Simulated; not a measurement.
## Quasiparticle gap of GeH5CI3N2 (CH(NH2)2GeI3)

How far does one-shot GW move the PBE gap of GeH5CI3N2 (CH(NH2)2GeI3)?

Main program and level: unnamed code; PBE, then G0W0 on it, plane waves, PAW.

This is a report of a sequence of runs, with most program output left out.

The structure was built from a prototype and need not be the compound's stable phase.

In doubt: masses and optical values from hybrid runs of this build are listed as unsure (in some of the runs), which bears on the screening that GW takes from such a start.

## (1) The structure

The cell holds 12 atoms: 1 C, 5 H, 2 N, 1 Ge and 3 I. Its edges and angles: a = 6.150 Å, b = 6.150 Å, c = 6.150 Å, α = 90.0°, β = 90.0°, γ = 90.0°. It derives from C1Ge1H5I3N2.

The start is a generated structure, not a measured one. At the settings of the band run the largest force is still 0.05 eV/Å. Spin-orbit coupling is left out unless a step names it.

## (2) Relaxing the structure

The structure is relaxed first.

This step: DFT, PBE-D3(BJ), plane waves, PAW; PAW set soft_1.

Contents of input.yaml:

```yaml
crystal:
  lattice:
    - [6.1500415, 0.0, 0.0]
    - [0.0, 6.1500415, 0.0]
    - [0.0, 0.0, 6.1500415]
  atoms:
    - { symbol: C, position: [0.0049642077, 0.9331173633, 0.0128801066] }
    - { symbol: H, position: [0.0178475088, 0.7595409966, 0.0463070498] }
    - { symbol: "N", position: [0.8099405732, 0.0136294344, 0.988841997] }
    - { symbol: "N", position: [0.1858043916, 0.0436985399, 0.0001179116] }
    - { symbol: H, position: [0.6769942967, 0.9164911666, 0.0012222692] }
    - { symbol: H, position: [0.3315157737, 0.9688528847, 0.0208579135] }
    - { symbol: H, position: [0.7866621168, 0.1735589938, 0.9575281859] }
    - { symbol: H, position: [0.1852073726, 0.2054426143, 0.9694845436] }
    - { symbol: Ge, position: [0.5, 0.5, 0.5] }
    - { symbol: I, position: [0.5, 0.5, 0.0] }
    - { symbol: I, position: [0.5, 0.0, 0.5] }
    - { symbol: I, position: [0.0, 0.5, 0.5] }
kpoints:
  mp_grid: { grid: [4, 4, 4] }
hamiltonian:
  xc: pbe
  dispersion: d3bj
  pseudopotentials: { kind: paw, paw: { folder: soft_1 } }
scf:
  occupations: { method: fermi_dirac, width: 0.02 }
relax:
  f_tol: 0.02
  max_steps: 100
  cell: {}
```

Started as:

```console
$ dft run input.yaml --threads 2 --pin off --max-ram 92160MiB --backend cuda --events-out ev --progress --plain --runs-dir out --devices 1 --max-vram 13GiB
```

The job ended after 4.1 min (1 × NVIDIA H100 80GB HBM3 (shared by 6 runs) with 2 threads of AMD EPYC 7R13 (Zen 3), shared host; peak memory 1 GiB; 7 min of CPU time).

Relaxation path (22 of 57):

```csv
step,energy less that of the first step (eV),largest force component (eV/Å),pressure (GPa),volume (Å³)
1,0.0000,0.7376,-0.38,232.61
4,-0.1287,0.2476,0.07,224.19
6,-0.1880,0.2286,0.09,227.26
9,-0.3092,0.4309,-0.08,238.80
12,-0.3487,0.4553,-0.17,242.63
14,-0.3781,0.0699,-0.07,240.35
17,-0.4227,0.1894,0.21,239.76
20,-0.4391,0.1116,0.01,238.92
22,-0.4477,0.2245,-0.31,237.45
25,-0.4573,0.2042,-0.36,237.10
28,-0.4567,0.2868,-0.65,236.42
30,-0.4669,0.0880,-0.17,237.33
33,-0.4687,0.1329,-0.33,236.85
36,-0.4721,0.0189,-0.05,237.07
38,-0.4733,0.0448,-0.09,236.89
41,-0.4745,0.0161,0.03,236.90
44,-0.4754,0.0148,-0.02,236.81
46,-0.4756,0.0154,-0.02,236.82
49*,-0.4955,0.0162,0.08,236.82
52,-0.4934,0.2273,0.20,239.68
54,-0.4997,0.0287,-0.02,237.82
57*,-0.5008,0.0057,-0.01,237.94
```

Relaxation steps marked * repeat the geometry before them on a plane-wave basis chosen anew for their cell, so energy and pressure can jump there. Other such steps can lie between the rows shown. Relaxation steps 9, 12, 19, 28, 33, 40, 45, 47 and 1 more were tried and not accepted.

```csv
cell as run,before,after,change
a (Å),6.150,6.267,+1.9 %
b (Å),6.150,6.256,+1.7 %
c (Å),6.150,6.189,+0.6 %
α (°),90.00,95.39,+6.0 %
β (°),90.00,81.86,-9.0 %
γ (°),90.00,96.47,+7.2 %
volume (Å³/atom),19.38,19.83,+2.3 %
```

The atoms that moved most (Å, as changes of fractional coordinates times the final cell):

```csv
atom,dx,dy,dz,length
H6,-1.249,-0.733,1.223,1.895
H5,0.650,0.990,-1.387,1.823
H7,1.483,0.307,-0.575,1.619
H2,-1.206,0.404,-0.293,1.306
H8,0.365,-0.768,0.989,1.304
N3,0.658,0.512,-0.707,1.093
N4,-0.406,-0.498,0.757,0.993
Ge9,0.317,-0.383,0.242,0.553
```

The program's warnings for this run: band table not solved further.

## (3) The PBE band structure

Levels along a band path and on the mesh show where this functional puts the band edges.

This step: DFT, PBE, plane waves, PAW; PAW set soft_1.

Contents of input.yaml:

```yaml
crystal:
  lattice:
    - [6.2426137081, -0.3443275199, 0.4347831511]
    - [-0.3443275199, 6.2402452605, -0.2809554538]
    - [0.4347831511, -0.2809554538, 6.167609325]
  atoms:
    - { symbol: C, position: [-0.0492809021, 0.9526303513, 0.0035782316] }
    - { symbol: H, position: [-0.1702687633, 0.8124871798, 0.0144984382] }
    - { symbol: "N", position: [0.9282474159, 0.0968389941, 0.8696992283] }
    - { symbol: "N", position: [0.1078122436, -0.0347414838, 0.1247833199] }
    - { symbol: H, position: [0.8054394521, 1.0719696822, -0.2256096269] }
    - { symbol: H, position: [0.1103539889, 0.8485623988, 0.2291842558] }
    - { symbol: H, position: [1.0348900245, 0.2315550375, 0.8495162952] }
    - { symbol: H, position: [0.2267996913, 0.0914858156, 1.121637322] }
    - { symbol: Ge, position: [0.545235766, 0.4425746641, 0.5334087402] }
    - { symbol: I, position: [0.4580414767, 0.4824488501, -0.0157041641] }
    - { symbol: I, position: [0.5123656971, -0.0020323141, 0.4973282727] }
    - { symbol: I, position: [-0.0106998495, 0.5205528182, 0.4949196644] }
kpoints:
  mp_grid: { grid: [4, 4, 4] }
  band_path:
    path:
      - [[0.0, 0.0, 0.0], [0.5, 0.0, 0.0], [0.5, 0.5, 0.0], [0.0, 0.0, 0.0], [0.5, 0.5, 0.5], [0.5, 0.0, 0.0]]
      - [[0.5, 0.5, 0.0], [0.5, 0.5, 0.5]]
    npoints: 10
hamiltonian:
  xc: pbe
  pseudopotentials: { kind: paw, paw: { folder: soft_1 } }
scf:
  occupations: { method: fermi_dirac, width: 0.02 }
  n_extra_bands: 8
output:
  eigenvalues: true
  forces: true
  stress: true
  write_density: true
  write_potential: true
  elf: true
  volumetric_format: npy
```

Wall time 12 s (1 × NVIDIA H100 80GB HBM3 (shared by 6 runs) with 2 threads); peak memory 1.1 GiB; 16 s of CPU time.

Numbers from this step:

* pressure: 0.9801 GPa
* filled bands: 42
* gap: 1.577 eV
* valence top at: R
* conduction bottom at: k = (0.500, 0.500, 0.450)
* least direct gap: 1.578 eV

Over mesh and path the gap is 1.577 eV, from k = (0.500, 0.500, 0.500) to k = (0.500, 0.500, 0.450), and equal within 1 meV to the least direct gap at k = (0.500, 0.500, 0.500).

The electronic bands at the labelled points (eV, zero at the top of the highest nominally filled band):

```csv
point,band 39,band 40,band 41,band 42,band 43,band 44,band 45,band 46
Γ,-1.26,-1.06,-0.92,-0.81,3.01,3.34,4.08,4.21
halfway,-1.34,-1.13,-1.03,-0.92,3.07,3.29,3.97,4.43
X,-1.43,-1.23,-0.98,-0.74,2.48,3.14,4.07,4.58
halfway,-1.43,-1.20,-0.99,-0.61,2.31,3.21,3.39,4.28
M,-1.50,-1.38,-0.71,-0.31,1.90,2.35,3.28,4.28
halfway,-1.36,-1.21,-1.04,-0.95,3.09,3.17,3.69,4.10
Γ,-1.26,-1.06,-0.92,-0.81,3.01,3.34,4.08,4.21
halfway,-1.36,-1.11,-0.91,-0.75,2.80,3.15,3.45,3.68
R,-0.88,-0.63,-0.60,0.00,1.58,1.91,2.14,3.11
halfway,-1.24,-1.00,-0.92,-0.49,2.11,3.14,3.25,3.55
X,-1.43,-1.23,-0.98,-0.74,2.48,3.14,4.07,4.58
jump to M,-1.50,-1.38,-0.71,-0.31,1.90,2.35,3.28,4.28
halfway,-1.08,-0.96,-0.69,-0.22,1.73,2.15,3.19,3.31
R,-0.88,-0.63,-0.60,0.00,1.58,1.91,2.14,3.11
```

ELF in the ab plane at fractional z = 0.004, with atoms of C and H and I within 0.2 Å of it. It is the smooth field of the valence electrons, not physical close to the nuclei.

Ten even steps from '0' (0.02 × 1e-1) to '9' (9.97 × 1e-1), each cell a mean:
```
58776300000013630
67875100000048984
45652000110069997
11210025652039996
00001478876203762
00015777777620000
00147764357751000
00267632236762000
00267632236762000
00157753357741000
00037776777510001
20013677775100244
20000135541003665
20012100100015776
31245300000014787
45566300000002564
```
Columns run along a (6.3 Å), rows up along b (6.3 Å). Atoms in or near the plane, at fractional coordinates: C at (0.95, 0.95), H at (0.83, 0.81), I at (0.46, 0.48).

Valence density in the ab plane at fractional z = 0.004, with atoms of C and H and I within 0.2 Å of it. It is the smooth field of the valence electrons, not physical close to the nuclei.

Values in e/Å³, 9 rows by 16 columns, each cell a mean:
```
 2  1  1  0  0  0  0  0  0  0  0  0  0  1  2  2
 0  0  0  0  0  0  0  0  0  0  0  0  0  1  1  1
 0  0  0  0  0  0  0  0  0  0  0  0  0  0  0  0
 0  0  0  0  0  1  2  4  3  1  0  0  0  0  0  0
 0  0  0  0  0  1  8 12  9  2  0  0  0  0  0  0
 0  0  0  0  0  1  2  4  2  1  0  0  0  0  0  0
 0  0  0  0  0  0  0  0  0  0  0  0  0  0  0  0
 0  0  0  0  0  0  0  0  0  0  0  0  0  0  1  1
 1  1  0  0  0  0  0  0  0  0  0  0  0  0  1  1
```
Columns run along a (6.3 Å), rows up along b (6.3 Å). Atoms in or near the plane, at fractional coordinates: C at (0.95, 0.95), H at (0.83, 0.81), I at (0.46, 0.48).

## (4) The quasiparticle correction

G0W0 replaces the xc potential by a self-energy built once from the orbitals of the start. Levels are corrected in the window of bands that the input names, at points of the mesh.

This step: G0W0 on PBE, plane waves, PAW; PAW set soft_1.

input.yaml, as its differences from that of step 3:

```diff
@@ -20,7 +20,2 @@
   mp_grid: { grid: [4, 4, 4] }
-  band_path:
-    path:
-      - [[0.0, 0.0, 0.0], [0.5, 0.0, 0.0], [0.5, 0.5, 0.0], [0.0, 0.0, 0.0], [0.5, 0.5, 0.5], [0.5, 0.0, 0.0]]
-      - [[0.5, 0.5, 0.0], [0.5, 0.5, 0.5]]
-    npoints: 10
 hamiltonian:
@@ -29,11 +24,8 @@
 scf:
-  occupations: { method: fermi_dirac, width: 0.02 }
-  n_extra_bands: 8
-output:
-  eigenvalues: true
-  forces: true
-  stress: true
-  write_density: true
-  write_potential: true
-  elf: true
-  volumetric_format: npy
+  occupations: { method: fixed }
+gw:
+  n_empty_bands: 800
+  ecut_chi: 130.0
+  qp_bands: [v4, c4]
+  qp_kpoints: band_edges
+  screening: { model: contour_deformation }
```

Wall time 6.7 min (1 × NVIDIA H100 80GB HBM3 (shared by 6 runs) with 2 threads); peak memory 7.5 GiB; 10 min of CPU time.

This step gave:

| Item | Value |
| --- | --- |
| bands summed | 842 |
| RPA ε∞ on this mesh (eigenvalues) | 4.958, 5.115, 5.507 |
| plane waves in the screening matrix | 809 |
| q-points in the mesh | 64 |
| G0W0 gap over the corrected points | 2.432 eV |
| k of the valence top | -0.5, -0.5, -0.5 |
| k of the conduction bottom | -0.5, -0.5, -0.5 |
| starting gap on the mesh | 1.578 eV |
| Z at the valence top | 0.7605 |
| Z at the conduction bottom | 0.7671 |
| least direct G0W0 gap over the corrected points | 2.432 eV |

Over 23 of 36 irreducible mesh points the G0W0 gap is 2.432 eV, direct, at k = (-0.500, -0.500, -0.500). The PBE gap of this run on the mesh is 1.578 eV. The two states that bound the G0W0 gap lie that far apart at the start, so the correction of the gap is 2.432 − 1.578 = +0.854 eV.

Labels follow the order of the start: v1 is the top filled band, c1 the lowest empty one; levels that stay degenerate share a row, the window can cut a multiplet, doubted levels are not marked in this list, bands outside the window were not corrected, and the list may be a part of the corrected levels. Levels before and after the correction, in eV, zero at the valence-band top of each column:

```csv
,conduction bottom,valence top
Kohn-Sham,1.58,0.00
G0W0,2.43,0.00
```

```csv
,level,occupation,energy (eV)
Kohn-Sham,(-0.5 -0.5 -0.5) v4,2,-0.879
Kohn-Sham,(-0.5 -0.5 -0.5) v3,2,-0.634
Kohn-Sham,(-0.5 -0.5 -0.5) v2,2,-0.602
Kohn-Sham,(-0.5 -0.5 -0.5) v1,2,0.000
Kohn-Sham,(-0.5 -0.5 -0.5) c1,0,1.578
Kohn-Sham,(-0.5 -0.5 -0.5) c2,0,1.911
Kohn-Sham,(-0.5 -0.5 -0.5) c3,0,2.144
Kohn-Sham,(-0.5 -0.5 -0.5) c4,0,3.115
G0W0,(-0.5 -0.5 -0.5) v4,2,-1.229
G0W0,(-0.5 -0.5 -0.5) v3,2,-1.006
G0W0,(-0.5 -0.5 -0.5) v2,2,-0.947
G0W0,(-0.5 -0.5 -0.5) v1,2,0.000
G0W0,(-0.5 -0.5 -0.5) c1,0,2.432
G0W0,(-0.5 -0.5 -0.5) c2,0,2.834
G0W0,(-0.5 -0.5 -0.5) c3,0,3.068
G0W0,(-0.5 -0.5 -0.5) c4,0,5.116
```

The parts of the quasiparticle energy for the two states that bound the G0W0 gap, in eV on the run's own scale (QP = start + Σx + Σc − Vxc, with Σc at the quasiparticle energy):

```csv
edge,k,band,start,Σx,Σc,Vxc,Z,QP
valence top,"(-0.500, -0.500, -0.500)",42,3.485,−16.117,0.542,−14.894,0.760,2.804
conduction bottom,"(-0.500, -0.500, -0.500)",43,5.062,−8.435,−3.200,−11.810,0.767,5.237
```

## (5) Spin-orbit coupling in PBE

This run has two-component orbitals with spin-orbit coupling.

This step: DFT, PBE with spin-orbit coupling, plane waves, PAW; PAW set soft_1.

input.yaml, as its differences from that of step 4:

```diff
@@ -20,12 +20,22 @@
   mp_grid: { grid: [4, 4, 4] }
+  band_path:
+    path:
+      - [0.0, 0.0, 0.0]
+      - [0.5, 0.0, 0.0]
+      - [0.5, 0.5, 0.0]
+      - [0.5, 0.5, 0.5]
+      - [0.5, 0.5, 0.45]
+    npoints: 1
 hamiltonian:
   xc: pbe
-  pseudopotentials: { kind: paw, paw: { folder: soft_1 } }
+  pseudopotentials: { kind: paw_fr, paw: { folder: soft_1 } }
 scf:
   occupations: { method: fixed }
-gw:
-  n_empty_bands: 800
-  ecut_chi: 130.0
-  qp_bands: [v4, c4]
-  qp_kpoints: band_edges
-  screening: { model: contour_deformation }
+  n_extra_bands: 16
+magnetization:
+  noncollinear: true
+  spin_orbit: true
+output:
+  eigenvalues: true
+  forces: true
+  stress: true
```

It took 15 s on 1 × NVIDIA H100 80GB HBM3 (shared by 6 runs) with 2 threads; peak memory 1.1 GiB; 24 s of CPU time.

Numbers from this step:

```yaml
pressure: 1.026 GPa
gap: 1.414 eV
valence_top_at: k = (0.500, 0.500, 0.450)
conduction_bottom_at: k = (0.500, 0.500, 0.450)
least_direct_gap: 1.414 eV
```

Over mesh and listed points the gap is 1.414 eV, direct, at k = (0.500, 0.500, 0.450). On the 4×4×4 mesh alone the same run gives 1.448 eV, so that mesh misses an edge of PBE+SOC: 1.448 − 1.414 = +0.034 eV. PBE+SOC against PBE: 1.414 − 1.577 = −0.163 eV. Mesh, set of files and cutoff are the same, but the valence top lies at another k point, so this need not be the shift of one pair of states. The spin-orbit run sees mesh and listed points alone, so its gap is an upper bound: the coupling can move an edge off these points, the more so as this crystal has no centre of inversion, and the change over the zone, its sign included where it is small, is not known.

## (6) The runs together

Each gap is the least one over the points named; times are wall times on shared hosts, not benchmarks. A G0W0 time includes the run's own self-consistent start. Runs with listed points see these and the mesh alone, so an edge that moves elsewhere is missed. Rows marked * are further runs, not shown as steps, whose inputs differ from the G0W0 step on the same start in the columns given; solver thresholds can differ too. Symmetry makes (0.500, 0.500, 0.500) and (-0.500, -0.500, -0.500) one point.

```csv
level,mesh,"files, cutoff","bands summed, screening",points,gap (eV),valence top,conduction bottom,least direct gap (eV),time
PBE,4×4×4,"soft_1 PAW, 420 eV",-,mesh and path,1.577,"(0.500, 0.500, 0.500)","(0.500, 0.500, 0.450)",1.578,12 s
PBE+SOC,4×4×4,"soft_1 PAW, 420 eV",-,mesh and listed points,1.414,"(0.500, 0.500, 0.450)","(0.500, 0.500, 0.450)",1.414,15 s
G0W0@PBE*,4×4×4,"soft_1 PAW, 420 eV","244, 52 eV",23 of 36 irreducible mesh points,2.261,"(-0.500, -0.500, -0.500)","(-0.500, -0.500, -0.500)",2.261,73 s
G0W0@PBE,4×4×4,"soft_1 PAW, 420 eV","842, 130 eV",23 of 36 irreducible mesh points,2.432,"(-0.500, -0.500, -0.500)","(-0.500, -0.500, -0.500)",2.432,6.7 min
```

## (7) Outcome

| Quantity | Value |
| --- | --- |
| PBE gap over mesh and path | 1.577 eV, from k = (0.500, 0.500, 0.500) to k = (0.500, 0.500, 0.450), and equal within 1 meV to the least direct gap at k = (0.500, 0.500, 0.500) |
| G0W0@PBE gap over 23 of 36 irreducible mesh points | 2.432 eV, direct, at k = (-0.500, -0.500, -0.500) |
| PBE+SOC gap over mesh and listed points | 1.414 eV |
| GW settings | 4×4×4 mesh, 800 empty bands, screening to 130 eV, PAW set soft_1 files |
| known limits | finite bands, screening cutoff and k mesh; no spin-orbit coupling in G0W0 |

**Reading.** Over 23 of 36 irreducible mesh points the G0W0 gap is 2.432 eV, direct, at k = (-0.500, -0.500, -0.500). The PBE gap of this run on the mesh is 1.578 eV. The two states that bound the G0W0 gap lie that far apart at the start, so the correction of the gap is 2.432 − 1.578 = +0.854 eV. The valence state moves by 2.804 − 3.485 = −0.681 eV and the conduction state by 5.237 − 5.062 = +0.175 eV, on the run's own scale; with 244 bands the edge states move by −0.173 and +0.510 eV, so the split between the edges depends on the bands and cutoff. Over mesh and path, PBE puts the conduction bottom at k = (0.500, 0.500, 0.450), which is no corrected point. The start's gap on the mesh of the G0W0 run, 1.578 eV, is no wider than the 1.577 eV found there, so it is not shown that this mesh misses an edge. Levels at other points were not corrected, so a lower G0W0 gap elsewhere in the zone is not ruled out. From 244 bands and 52 eV to 842 bands and 130 eV the gap moves by 2.432 − 2.261 = +0.171 eV; bands and screening cutoff rise together, so their parts are not told apart. Two runs can't test a law of convergence, so the limit is not known. G0W0 on other starts in this series, not shown as steps and not all at these settings: 2.668 eV on HSE06 (4×4×4, soft_1 PAW, 414 bands, 78 eV). PBE+SOC against PBE: 1.414 − 1.577 = −0.163 eV. Mesh, set of files and cutoff are the same, but the valence top lies at another k point, so this need not be the shift of one pair of states. The spin-orbit run sees mesh and listed points alone, so its gap is an upper bound: the coupling can move an edge off these points, the more so as this crystal has no centre of inversion, and the change over the zone, its sign included where it is small, is not known. What spin-orbit coupling does to the G0W0 levels was not computed, so no sum with the G0W0 gap is formed. The G0W0 runs are scalar-relativistic. No pair of G0W0 runs that differ in the mesh alone is shown (4×4×4 is a supercell whose nearest images lie 25 Å apart), so the error from the mesh is not known here. G0W0 is shown with one set of atomic data (soft_1 PAW), so the error from the files is not known here.

[Paths, hosts, dates, memory and timing lines, banners, echoed tables and standing remarks are left out of the program output.]

[Logs are printed without paths, hosts, clocks, repeated set-up lines and the standing remarks that a program may print on its own settings, such as how far it seeks lower states.]

[Runs of the session that timed out or met a known fault of the program may be left out.]

[Cells called generated may have been cut or substituted from an entry of the Crystallography Open Database or the Materials Project.]

[Hosts, paths, dates, database ids (printed as entryN), source tags and the programs' standing remarks are cut or masked in the printed files.]

[Where an RPA ε∞ is given, it is that of the G0W0 mesh and is not shown converged in it. Names of k-points follow the symmetry that the program found, which can be lower than the space group named. Band edges on a path are those of the sampled points; other points can move an edge, and change direct to indirect where valleys lie close.]

[Hybrid gaps are those of their k-mesh and are not shown converged in it.]
